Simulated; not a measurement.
Records of electronic-structure calculations.

**A hypothetical structure for SrTi2Ni2**

It takes space group I4/mmm (No. 139, tetragonal). The conventional cell has a = 4.412 Å, b = 4.412 Å, c = 9.894 Å, α = 90.00°, β = 90.00°, γ = 90.00°. Sr has 8 Ni at 3.31 Å and 10 Ti at 3.42 to 3.47 Å nearest. Nearest to Ni lie 4 Ti at 2.40 Å and 4 Ni at 3.12 Å and 4 Sr at 3.31 Å. Nearest to Ti lie 4 Ni at 2.40 Å and 1 Ti at 3.06 Å and 5 Sr at 3.42 to 3.47 Å. Farther neighbours are not listed.

```xyz
5
Lattice="-2.2058 2.2058 4.9471 2.2058 -2.2058 4.9471 2.2058 2.2058 -4.9471" Properties=species:S:1:pos:R:3 pbc="T T T"
Sr    0.0000    0.0000    0.0000
Ni    2.2058    0.0000    2.4736
Ni    0.0000    2.2058    2.4736
Ti    0.0000    0.0000    6.4782
Ti    0.0000    0.0000    3.4161
```

```yaml
method: DFT, PBEsol, plane-wave PAW, files of the set soft_1, scalar-relativistic, ferromagnetic start, cell and ions relaxed at zero pressure; PAW set soft_1
program: unnamed code
settings: cutoff 420 eV, 9×9×9 k-mesh, Fermi-Dirac occupations, smearing width 0.05 eV, collinear spin, PAW set soft 1, starting moments 0 1 1 1 1 μB
cost: 1 run, 3.3 min in all on 4 threads of Arm Neoverse N1, shared host (the runs of this entry)
notes: The run is spin-polarised, with a total moment of 1.31 μB a cell (absolute 1.39).
space_group_relaxed: I4/mmm
conventional_cell: a = 4.412, b = 4.412, c = 9.894 Å; α = 90.0°, β = 90.0°, γ = 90.0°
volume_per_atom: 19.26 Å³ (guess 18.13)
total_moment: 1.31 μB in the cell of 5 atoms
```

SrTi2Ni2 relaxes to I4/mmm with a = 4.412, b = 4.412 and c = 9.894 Å. The guessed volume was 6 % too small.

[Logs are printed without paths, hosts, clocks, repeated set-up lines and the standing remarks that a program may print on its own settings, such as how far it seeks lower states.]

[Hosts, paths, dates, database ids (printed as entryN), source tags and the programs' standing remarks are cut or masked in the printed files.]
